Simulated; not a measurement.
## What SnPb (model cell, started as NiAs type) distorts into

Wanted: the energy along a soft mode of SnPb (model cell, started as NiAs type) and the structure at the end.

Calculated with an electronic-structure code; DFT LDA, scalar-relativistic, plane waves, PAW; PAW set soft_1.

The structure was built from a prototype and need not be the compound's stable phase.

### Step 1. Starting point

Symmetry: P6_3/mmc, No. 194, hexagonal system. The conventional cell has a = 4.106 Å, b = 4.106 Å, c = 8.024 Å, α = 90.00°, β = 90.00°, γ = 120.00°. Nearest to Pb lie 6 Sn at 3.11 Å. Nearest to Sn lie 6 Pb at 3.11 Å. Farther neighbours are not listed.

### Step 2. Phonons on a q mesh

The cell comes from relaxations at this level that are not shown. Stability and thermal properties need the whole zone. Linear response on a 3×3×2 q mesh gives force constants as far as a supercell of that size would.

input.yaml reads:

```yaml
crystal:
  lattice:
    - [4.1061419237, -2.9045e-06, 0.0]
    - [-2.0530684464, 3.5560246697, 0.0]
    - [0.0, 0.0, 8.0239322139]
  atoms:
    - { symbol: Pb, position: [0.0, 0.0, 0.0] }
    - { symbol: Pb, position: [0.0, 0.0, 0.5] }
    - { symbol: Sn, position: [0.3333333333, 0.6666666667, 0.25] }
    - { symbol: Sn, position: [0.6666666667, 0.3333333333, 0.75] }
kpoints:
  mp_grid: { grid: [12, 12, 6] }
hamiltonian:
  xc: lda
  pseudopotentials: { kind: paw, paw: { folder: soft_1 }, xc_functional: pbe }
scf:
  occupations: { method: methfessel_paxton, width: 0.2 }
output:
  eigenvalues: true
phonons:
  method: dfpt
  qmesh: [3, 3, 2]
  temperatures: { t_max: 1000, t_step: 50 }
  qpath:
    path:
      - [[0.0, 0.0, 0.0], [0.5, 0.0, 0.0], [0.33333333, 0.33333333, 0.0], [0.0, 0.0, 0.0], [0.0, 0.0, 0.5], [0.5, 0.0, 0.5], [0.33333333, 0.33333333, 0.5], [0.0, 0.0, 0.5]]
      - [[0.5, 0.0, 0.5], [0.5, 0.0, 0.0]]
      - [[0.33333333, 0.33333333, 0.5], [0.33333333, 0.33333333, 0.0]]
    npoints: 10
```

Run with:

```
> dft run input.yaml --threads 4 --pin off --max-ram 10240MiB --backend cpu --events-out ev --progress --plain --runs-dir out
```

Numbers of over 12 decimals in the logs are rounded to 6 here.

The log of the run:

```text
Warning: phonons: the dynamical matrix that this run interpolates holds no multipole term above the dipole-dipole one, and a site of this crystal is no centre of inversion, so its interpolated transverse optical and acoustic branches and sound speeds can stay off near Gamma, and the density of states and the thermodynamics with them. What a run solves at a wave vector of phonons.qpoints, Gamma apart, where the deck admits one, is free of this, and under fd what a larger phonons.supercell samples
Engine: dft, aarch64-unknown-linux-gnu
Pseudopotentials: kind: paw
Pseudopotential: Pb, paw, valence charge 14, recommended cutoff 420 eV (normal), soft_1/Pb.paw
Pseudopotential: Sn, paw, valence charge 14, recommended cutoff 420 eV (normal), soft_1/Sn.paw
Functional definition: SPW92
  exchange = slater_x
  correlation = pw_c
Crystal: 4 atoms, lattice volume = 117.162 Å³
Basis set: ecut = 420 eV, 2283 PW (Γ), exchange–correlation on 60×60×108 points (8 copies of the dense FFT grid, shifted against one another)
Bands: 34, of which v1, the nominal top of the filled ones, is band 28 counted from 1 (27 counted from 0)
Symmetry: 24 space group operations
k-points: 76 of 864
Non-local potential: Pb, projectors of the file, l = 0: 2, l = 1: 2, l = 2: 2, l = 3: 1
Non-local potential: Sn, projectors of the file, l = 0: 2, l = 1: 2, l = 2: 2, l = 3: 1
PAW form: soft (Blöchl's): semilocal exchange-correlation on the pseudo side does not see the compensation charge
PAW frozen core: Pb, regenerated for the run's functional, and the local potential with it (the file was generated under x = pbe(κ = 0.804, μ = 0.219515), c = pbe(β = 0.066725))
PAW frozen core: Sn, regenerated for the run's functional, and the local potential with it (the file was generated under x = pbe(κ = 0.804, μ = 0.219515), c = pbe(β = 0.066725))
PAW one-centre angular grid: Pb, 590 points (default); XC on 64 Gauss nodes
PAW one-centre angular grid: Sn, 590 points (default); XC on 64 Gauss nodes
Initial density: superposition of atomic densities (chi_scale 0.1, normalization cell, long waves kept (reshape's long-wave potential 0.00 eV rms))
Initial wavefunctions: pseudopotential atomic-orbital guess
Functional: x = slater, c = lda
SCF iter   1: F=—  HF=-34967.392889 eV  |F-HF|=—  |Δ(HF+E_count)|=         —  Δρ=2.19e-2  dr2=1.18e0  ethr=3.10e-3  ⟨swp⟩=6.9  Hψ=11872  notcnv=0
preconditioner: auto → Kerker (q_TF=auto, 2.412 Å⁻¹)  [metal: Δε(μ)=0.011 eV  Ē_g=17.553 eV  σ=0.200 eV  W_gap=0.04  n_scr=36 (ndim 8)  ℏωp=25.7 eV  f_vac=0.000  D(μ)=2.28/eV (n_scr^D=10)]
SCF iter   2: F=—  HF=-34967.068386 eV  |F-HF|=—  |Δ(HF+E_count)|=   3.25e-1  S|Δr|=    0.00e0  Δρ=1.21e-2  dr2=3.87e-1  ethr=2.10e-3  ⟨swp⟩=2.1  Hψ=3599  notcnv=0  defer=58
SCF iter   3: F=—  HF=-34966.931785 eV  |F-HF|=—  |Δ(HF+E_count)|=   1.37e-1  S|Δr|=    0.00e0  Δρ=2.79e-3  dr2=1.83e-2  ethr=6.91e-4  ⟨swp⟩=2.3  Hψ=4230  notcnv=0  defer=58
SCF iter   4: F=—  HF=-34966.926373 eV  |F-HF|=—  |Δ(HF+E_count)|=   5.41e-3  S|Δr|=    0.00e0  Δρ=4.64e-4  dr2=4.33e-4  ethr=3.27e-5  ⟨swp⟩=2.9  Hψ=4418  notcnv=0  defer=58
SCF iter   5: F=—  HF=-34966.926298 eV  |F-HF|=—  |Δ(HF+E_count)|=   7.54e-5  S|Δr|=    0.00e0  Δρ=2.18e-4  dr2=1.21e-4  ethr=7.73e-7  ⟨swp⟩=2.0  Hψ=3875  notcnv=0  defer=58
SCF iter   6: F=—  HF=-34966.926275 eV  |F-HF|=—  |Δ(HF+E_count)|=   2.22e-5  S|Δr|=    0.00e0  Δρ=7.35e-5  dr2=8.34e-6  ethr=2.17e-7  ⟨swp⟩=3.0  Hψ=4783  notcnv=0  defer=58
SCF iter   7: F=—  HF=-34966.926273 eV  |F-HF|=—  |Δ(HF+E_count)|=   1.90e-6  S|Δr|=    0.00e0  Δρ=1.63e-5  dr2=2.17e-7  ethr=1.49e-8  ⟨swp⟩=2.6  Hψ=3732  notcnv=0  defer=58
SCF iter   8: F=—  HF=-34966.926275 eV  |F-HF|=—  |Δ(HF+E_count)|=   1.48e-6  S|Δr|=    0.00e0  Δρ=3.44e-6  dr2=2.38e-8  ethr=3.87e-10  ⟨swp⟩=2.2  Hψ=3470  notcnv=0  defer=58
SCF iter   9: F=—  HF=-34966.926275 eV  |F-HF|=—  |Δ(HF+E_count)|=   3.17e-9  S|Δr|=    0.00e0  Δρ=9.98e-7  dr2=2.15e-9  ethr=4.24e-11  ⟨swp⟩=2.0  Hψ=3869  notcnv=0  defer=58
SCF iter  10: F=—  HF=-34966.926275 eV  |F-HF|=—  |Δ(HF+E_count)|=  4.37e-10  S|Δr|=    0.00e0  Δρ=3.03e-7  dr2=1.42e-10  ethr=3.85e-12  ⟨swp⟩=2.0  Hψ=3864  notcnv=0  defer=58
SCF iter  11: F=-34966.926275 eV  HF=-34966.926275 eV  |F-HF|=1.46e-11  |Δ(HF+E_count)|=    0.00e0  S|Δr|=    0.00e0  Δρ=6.62e-8  dr2=5.79e-12  ethr=1.00e-12  ⟨swp⟩=9.7  Hψ=14879  notcnv=0
SCF 1 converged in 11 iterations: F = -34966.926275 eV  dr2 = 5.79e-12
  greatest PAW one-centre occupation: 0.992 electrons in one spin orbital (limit 2), on the Sn atom at site 3 (counted from 0), in its partial waves of l = 2
Initial density: read from a saved state, or passed on in memory by an earlier SCF of this step, an earlier step, the calling program or the single point that the run made first
iter 1 solved again at ethr=1.52e-7 eV; its pass at ethr=3.10e-3 eV (dr2=8.52e-5 eV) is discarded
SCF iter   1: F=—  HF=-34966.926274 eV  |F-HF|=—  |Δ(HF+E_count)|=         —  Δρ=6.42e-7  dr2=8.49e-10  ethr=1.52e-7  ⟨swp⟩=3.9  Hψ=19787  notcnv=0
eigensolver tolerance schedule: the retry pair's looser diagonalisation over-reported the residual by 100339.48 of it (diagonalisation noise at an unbounded share of the residual, at the tolerance the schedule requests for it); recorded, not acted on — ethr = c·dr2/N_el stays at c = 1.0e-1
preconditioner: auto → Kerker (q_TF=auto, 2.412 Å⁻¹)  [metal: Δε(μ)=0.020 eV  Ē_g=17.762 eV  σ=0.200 eV  W_gap=0.08  n_scr=36 (ndim 8)  ℏωp=25.7 eV  f_vac=0.000  D(μ)=2.48/eV (n_scr^D=22)]
SCF iter   2: F=—  HF=-34966.926275 eV  |F-HF|=—  |Δ(HF+E_count)|=   5.10e-7  S|Δr|=    0.00e0  Δρ=3.69e-7  dr2=2.04e-10  ethr=1.52e-12  ⟨swp⟩=4.1  Hψ=7107  notcnv=0
SCF iter   3: F=—  HF=-34966.926275 eV  |F-HF|=—  |Δ(HF+E_count)|=  8.00e-11  S|Δr|=    0.00e0  Δρ=2.21e-7  dr2=8.31e-11  ethr=1.00e-12  ⟨swp⟩=1.0  Hψ=2584  notcnv=0
SCF iter   4: F=—  HF=-34966.926275 eV  |F-HF|=—  |Δ(HF+E_count)|=  2.18e-11  S|Δr|=    0.00e0  Δρ=1.15e-7  dr2=2.56e-11  ethr=1.00e-12  ⟨swp⟩=1.0  Hψ=2584  notcnv=0
SCF iter   5: F=-34966.926275 eV  HF=-34966.926275 eV  |F-HF|=0.00e0  |Δ(HF+E_count)|=  3.64e-11  S|Δr|=    0.00e0  Δρ=4.22e-8  dr2=3.78e-12  ethr=1.00e-12  ⟨swp⟩=4.7  Hψ=7337  notcnv=0
SCF 2 converged in 5 iterations: F = -34966.926275 eV  dr2 = 3.78e-12
phonons: the bands overlap, so this run is a metal and interpolates without the dipole-dipole term. If the crystal is really an insulator or semiconductor, its LO-TO splitting is missing
NSCF: frozen V_eff on 76 k-points
NSCF: frozen V_eff on 436 k-points
DFPT response loops at q = (0, 0, 0) (fractional): preconditioner auto → Kerker (q_TF=auto, 2.412 Å⁻¹) (partly filled bands, converged f_vac=0.000); β = 1.00, the filter's whole step (`scf.mixing.beta` (0.50) is not read by the response loops under this deck's `scf.mixing.preconditioner`; to damp them name `kerker` or `kerker_dos`, under which they read `scf.mixing.beta`, and type it under 1.00, their step now; both keys bind the ground state too); Broyden in place of MSR1
NSCF: frozen V_eff on 872 k-points
DFPT response loops at q = (0, 0, -0.5) (fractional): mixed as the last ones told, above
NSCF: frozen V_eff on 1728 k-points
DFPT response loops at q = (0, 0.333333, 0) (fractional): mixed as the last ones told, above
NSCF: frozen V_eff on 1728 k-points
DFPT response loops at q = (0, 0.333333, -0.5) (fractional): mixed as the last ones told, above
NSCF: frozen V_eff on 1728 k-points
DFPT response loops at q = (0.333333, 0.333333, 0) (fractional): mixed as the last ones told, above
NSCF: frozen V_eff on 1728 k-points
DFPT response loops at q = (0.333333, 0.333333, -0.5) (fractional): mixed as the last ones told, above
SCF converged after 11 iterations
Stability not checked: this state was not tested for a lower state beside it, because cold or Methfessel-Paxton smearing, or corrected tetrahedra, fill the levels in a way that the test cannot read (fill_not_monotonic; see scf.lower_state_search)
Free energy (F): -34966.926275 eV
Harris-Foulkes:  -34966.926275 eV  (|F-HF|=1.46e-11)
Internal energy: -34966.922805 eV  (E = F + TS)
E sigma→0 (E₀):  -34966.925408 eV
Entropy (-TS):   -0.003470 eV (-0.867 meV/atom)
Fermi energy:    10.295929 eV
--- Per-component energies (eV) ---
  E_band       = -265.282420
  E_kinetic    = 928.181329
  E_local      = -4177.188743  (includes V_loc(G=0)·N_el)
  E_nonlocal   = 918.381009
  E_hartree    = 1851.721604
  E_xc         = -659.311938
  E_vxc        = -440.777814  (∫ρ·V_xc dr)
  E_paw        = -28631.094482  (= ΣΔE_a)
  E_vpaw       = -1197.322008  (= ΣTr[D̂ρ^β])
  E_aug_tail   = 0.000535  (compensation charges beyond the density's cutoff)
  E_ewald      = -5198.306653
  E_core_change = 0.694534  (= ΣΔE_core)
  E_smearing   = -0.003470  (= −TS)
  E_closure    = 0.000000  (closes the sum)
  Σ components = -34966.926275   (vs F -34966.926275, Δ=0.00e0)
--- Band table (eV; the first three rows and the last of 76) ---
  k-point 0: bands = [... 24 lower, 8.9055, 11.0810, 11.0810, 12.5193, 12.5193, 13.3319, 13.3319, 13.4350, ... 2 higher]
  k-point 1: bands = [... 24 lower, 9.6188, 11.1427, 11.1427, 12.3225, 12.3225, 12.9755, 13.5023, 13.5023, ... 2 higher]
  k-point 2: bands = [... 24 lower, 10.6554, 11.3226, 11.3226, 11.9592, 11.9592, 12.3242, 13.8080, 13.8080, ... 2 higher]
  k-point 75: bands = [... 24 lower, 6.6112, 6.6112, 8.7202, 8.7202, 10.4346, 10.4346, 11.1137, 11.1137, ... 2 higher]
--- Phonons (Γ-DFPT): 4 representative perturbations + reference (Σ response iterations 12) ---
  ASR residual: 6.017e-5 → 0.000e0 eV/Å²; symmetrization residual: 5.730e-5 eV/Å²
  ASR residual per site (eV/Å²): 3.89e-5 3.89e-5 6.02e-5 6.02e-5
  Γ frequencies (cm⁻¹): 0.00 0.00 0.00 54.39 54.39 70.60 80.60 80.60 96.92 96.92 97.45 117.81
--- Phonons (arbitrary-q DFPT): 6 irreducible q on the 3×3×2 mesh ---
  q = [0.0000, 0.0000, 0.0000] (star 1, of the zone-centre solve; hermiticity 2.87e-5, symmetrization 1.53e-6): -0.00 0.00 0.00 54.39 54.39 70.60 80.60 80.60 96.92 96.92 97.45 117.81
  q = [0.0000, 0.0000, -0.5000] (star 1, 4 solved perturbations in 908 linear systems a pass and spin channel, the states on 436 of 864 k-point pairs; hermiticity 1.50e-5, symmetrization 1.59e-6): 35.40 35.40 35.40 35.40 51.57 51.57 88.61 88.61 88.61 88.61 92.60 92.60
  q = [0.0000, 0.3333, 0.0000] (star 6, 6 solved perturbations in 3660 linear systems a pass and spin channel, the states on 864 of 864 k-point pairs; hermiticity 7.53e-6, symmetrization 1.70e-6): -14.30 8.84 20.08 53.83 59.17 63.31 79.45 80.10 92.87 99.33 101.65 109.26
  q = [0.0000, 0.3333, -0.5000] (star 6, 6 solved perturbations in 3660 linear systems a pass and spin channel, the states on 864 of 864 k-point pairs; hermiticity 1.33e-5, symmetrization 1.71e-6): 21.68 21.68 37.13 37.13 55.10 55.10 91.53 91.53 95.08 95.08 110.11 110.11
  q = [0.3333, 0.3333, 0.0000] (star 2, 4 solved perturbations in 1726 linear systems a pass and spin channel, the states on 864 of 864 k-point pairs; hermiticity 3.89e-6, symmetrization 1.46e-6): -24.74 40.29 40.29 42.96 42.96 61.28 82.15 82.15 88.40 101.72 101.72 113.10
  q = [0.3333, 0.3333, -0.5000] (star 2, 4 solved perturbations in 1726 linear systems a pass and spin channel, the states on 864 of 864 k-point pairs; hermiticity 2.99e-6, symmetrization 1.26e-6): -18.82 -18.82 37.16 37.16 68.64 68.64 86.04 86.04 102.18 102.18 111.59 111.59
  sum rule: each row above includes the acoustic sum rule's correction from the zone centre's row sums; it moved no ω² by more than (0.37 cm⁻¹)²
  mesh force constants: q→R imaginary residual 0.00e0; ASR residual 6.017e-5 → 0.000e0 eV/Å²; symmetrization residual 4.885e-15 eV/Å²
  interpolated dispersion: 93 rows × 12 modes
  density of states and harmonic sums: on the 18×18×8 q-mesh, interpolated from the force constants of a 3×3×2 supercell (no non-analytic term)
  largest difference from the sums on the solved wave vectors: F 6.09e-2 eV, S 7.37e-5 and C_V 1.29e-5 eV/K
  zero-point energy: 0.049254 eV/cell   skipped modes (ω ≤ 0): 124, of them read as no rigid motion or as one in doubt: 121 (6.833e-1 modes/cell left out, lowest -25.10 cm⁻¹)   left out of the sums: 5.70e-2 of the cell's modes: C_V's classical limit lies that fraction below 3 k_B per atom; for a crystal, a wire or a layer, F and S can be off by more, and a phonons.interpolated_qmesh denser along its periods is the remedy for the sampling
```

Run time: 26 min. Hardware: 4 threads of Arm Neoverse V1, shared host; peak memory 6 GiB.

The column dr2 measures how far the density is from self-consistency, as an energy; F and HF (Harris–Foulkes) agree once it is small.

This step gave:

```yaml
volume_per_atom: 29.29 Å³
gap_on_the_k_mesh: 0 eV
sum_rule_residual_before_enforcement: 6.02e-5 eV/Å²
lowest_frequency_on_the_path: -25.10 cm⁻¹
point_group: 6/mmm
highest_frequency_on_the_path_or_at_a_solved_wavevector: 117.8 cm⁻¹
highest_optical_mode_at_the_zone_centre_no_lo_to_term: 117.8 cm⁻¹
lowest_optical_zone_centre_mode: 54.39 cm⁻¹
lowest_mode_on_the_q_mesh_acoustic_modes_at_gamma_apart: -24.74 cm⁻¹
```

Frequencies (cm⁻¹) solved at each irreducible wavevector; negative means imaginary. Frequencies by wavevector, by row:

```csv
q in reciprocal lattice units,star,mode 1,mode 2,mode 3,mode 4,mode 10,mode 11,mode 12
0 0 0,1,0,0,0,54.4,96.9,97.5,117.8
0 0 -0.5,1,35.4,35.4,35.4,35.4,88.6,92.6,92.6
0 0.3333 0,6,-14.3,8.8,20.1,53.8,99.3,101.7,109.3
0 0.3333 -0.5,6,21.7,21.7,37.1,37.1,95.1,110.1,110.1
0.3333 0.3333 0,2,-24.7,40.3,40.3,43,101.7,101.7,113.1
0.3333 0.3333 -0.5,2,-18.8,-18.8,37.2,37.2,102.2,111.6,111.6
```

Interpolated from a 3×3×2 q mesh. The phonon branches at the labelled points (cm⁻¹):

| point | branch 1 | branch 2 | branch 3 | branch 4 | branch 9 | branch 10 | branch 11 | branch 12 |
| --- | --- | --- | --- | --- | --- | --- | --- | --- |
| Γ | 0 | 0 | 0 | 54 | 97 | 97 | 98 | 118 |
| halfway | -6 | 28 | 30 | 48 | 98 | 98 | 100 | 107 |
| M | -25 | -22 | -8 | 60 | 87 | 101 | 105 | 112 |
| halfway | -25 | 22 | 24 | 53 | 93 | 95 | 109 | 109 |
| K | -25 | 40 | 40 | 43 | 88 | 102 | 102 | 113 |
| halfway | -16 | 38 | 40 | 42 | 92 | 99 | 101 | 106 |
| Γ | 0 | 0 | 0 | 54 | 97 | 97 | 98 | 118 |
| halfway | 18 | 18 | 26 | 49 | 92 | 94 | 94 | 109 |
| A | 35 | 35 | 35 | 35 | 89 | 89 | 93 | 93 |
| halfway | 18 | 18 | 37 | 37 | 90 | 90 | 108 | 108 |
| L | 36 | 36 | 38 | 38 | 104 | 104 | 109 | 109 |
| halfway | 12 | 12 | 36 | 36 | 103 | 103 | 110 | 110 |
| H | -19 | -19 | 37 | 37 | 102 | 102 | 112 | 112 |
| halfway | 13 | 13 | 37 | 37 | 94 | 94 | 109 | 109 |
| A | 35 | 35 | 35 | 35 | 89 | 89 | 93 | 93 |
| jump to L | 36 | 36 | 38 | 38 | 104 | 104 | 109 | 109 |
| halfway | 7 | 9 | 23 | 49 | 98 | 99 | 106 | 112 |
| M | -25 | -22 | -8 | 60 | 87 | 101 | 105 | 112 |
| jump to H | -19 | -19 | 37 | 37 | 102 | 102 | 112 | 112 |
| halfway | -6 | 12 | 12 | 54 | 93 | 107 | 107 | 110 |
| K | -25 | 40 | 40 | 43 | 88 | 102 | 102 | 113 |

Symmetry leaves 6 wavevectors to solve. The lowest mode among them, the acoustic zeros apart, lies at q = (0.333, 0.333, 0) and is imaginary, 24.7i cm⁻¹, so the energy falls along it.

### Step 3. The mode frozen in, largest atomic shift 0 Å

The mode followed lies at q = (0.333, 0.333, 0) with frequency 24.7i cm⁻¹, the softest among the wavevectors solved. At small amplitude the distorted cell has space group no. 176 by a symmetry search on the positions. The undistorted cell that holds it gives the zero of energy on the same k mesh.

System of this step: SnPb (model cell, started as NiAs type). The structure is hexagonal, space group P6_3/mmc (No. 194). The conventional cell has a = 4.106 Å, b = 4.106 Å, c = 8.024 Å, α = 90.00°, β = 90.00°, γ = 120.00°. Nearest to Pb lie 6 Sn at 3.11 Å. Nearest to Sn lie 6 Pb at 3.11 Å. Farther neighbours are not listed.

input.yaml reads:

```yaml
crystal:
  lattice:
    - [6.1592154009, 3.5560188607, 0.0]
    - [5.0308e-06, 7.1120464349, 0.0]
    - [0.0, 0.0, 8.0239322139]
  atoms:
    - { symbol: Pb, position: [0.3333333333, 0.3333333333, 0.0] }
    - { symbol: Pb, position: [0.6666666667, 0.6666666667, 0.0] }
    - { symbol: Pb, position: [0.0, 1.0, 0.0] }
    - { symbol: Pb, position: [0.3333333333, 0.3333333333, 0.5] }
    - { symbol: Pb, position: [0.6666666667, 0.6666666667, 0.5] }
    - { symbol: Pb, position: [0.0, 1.0, 0.5] }
    - { symbol: Sn, position: [1.0, 0.3333333333, 0.25] }
    - { symbol: Sn, position: [0.3333333333, 0.6666666667, 0.25] }
    - { symbol: Sn, position: [0.6666666667, 0.0, 0.25] }
    - { symbol: Sn, position: [0.3333333333, 0.0, 0.75] }
    - { symbol: Sn, position: [0.6666666667, 0.3333333333, 0.75] }
    - { symbol: Sn, position: [1.0, 0.6666666667, 0.75] }
kpoints:
  mp_grid: { grid: [6, 6, 6] }
hamiltonian:
  xc: lda
  pseudopotentials: { kind: paw, paw: { folder: soft_1 }, xc_functional: pbe }
scf:
  occupations: { method: methfessel_paxton, width: 0.2 }
output:
  forces: true
  stress: true
  eigenvalues: true
```

The log of the run:

```text
[...]
Crystal: 12 atoms, lattice volume = 351.485 Å³
Basis set: ecut = 420 eV, 6897 PW (Γ)
Bands: 101, of which v1, the nominal top of the filled ones, is band 84 counted from 1 (83 counted from 0)
Symmetry: 72 space group operations
[...]
k-points: 28 of 216
[...]
k-point 0: bands = [... 80 lower, 7.9288, 7.9288, 8.9073, 11.0815, 11.0815, 12.5157, 12.5157, 12.7166, ... 13 higher]
  k-point 1: bands = [... 80 lower, 8.6527, 8.6527, 9.6204, 11.1431, 11.1431, 11.3622, 11.3622, 12.3208, ... 13 higher]
  k-point 2: bands = [... 80 lower, 9.6098, 9.6098, 9.9651, 9.9651, 10.6570, 11.3230, 11.3230, 11.9588, ... 13 higher]
  k-point 27: bands = [... 80 lower, 9.9918, 9.9918, 9.9918, 9.9918, 10.1338, 10.1338, 10.1338, 10.1338, ... 13 higher]
[key lines of the parts left out:]
SCF converged after 8 iterations
Free energy (F): -104900.769272 eV
Fermi energy:    10.257822 eV
P = ⅓ Tr σ = 0.0271 GPa (0.271 kbar)
```

The job ended after 13 s (4 threads; peak memory 1.4 GiB; 52 s of CPU time).

Numbers from this step:

* pressure: 0.02711 GPa
* energy from the undistorted cell: 0 meV/atom

The run ends at a pressure of 0.03 GPa.

(Continued in part 2 of 2.)

[Logs are printed without paths, hosts, clocks, repeated set-up lines and the standing remarks that a program may print on its own settings, such as how far it seeks lower states.]

[Hosts, paths, dates, database ids (printed as entryN), source tags and the programs' standing remarks are cut or masked in the printed files.]
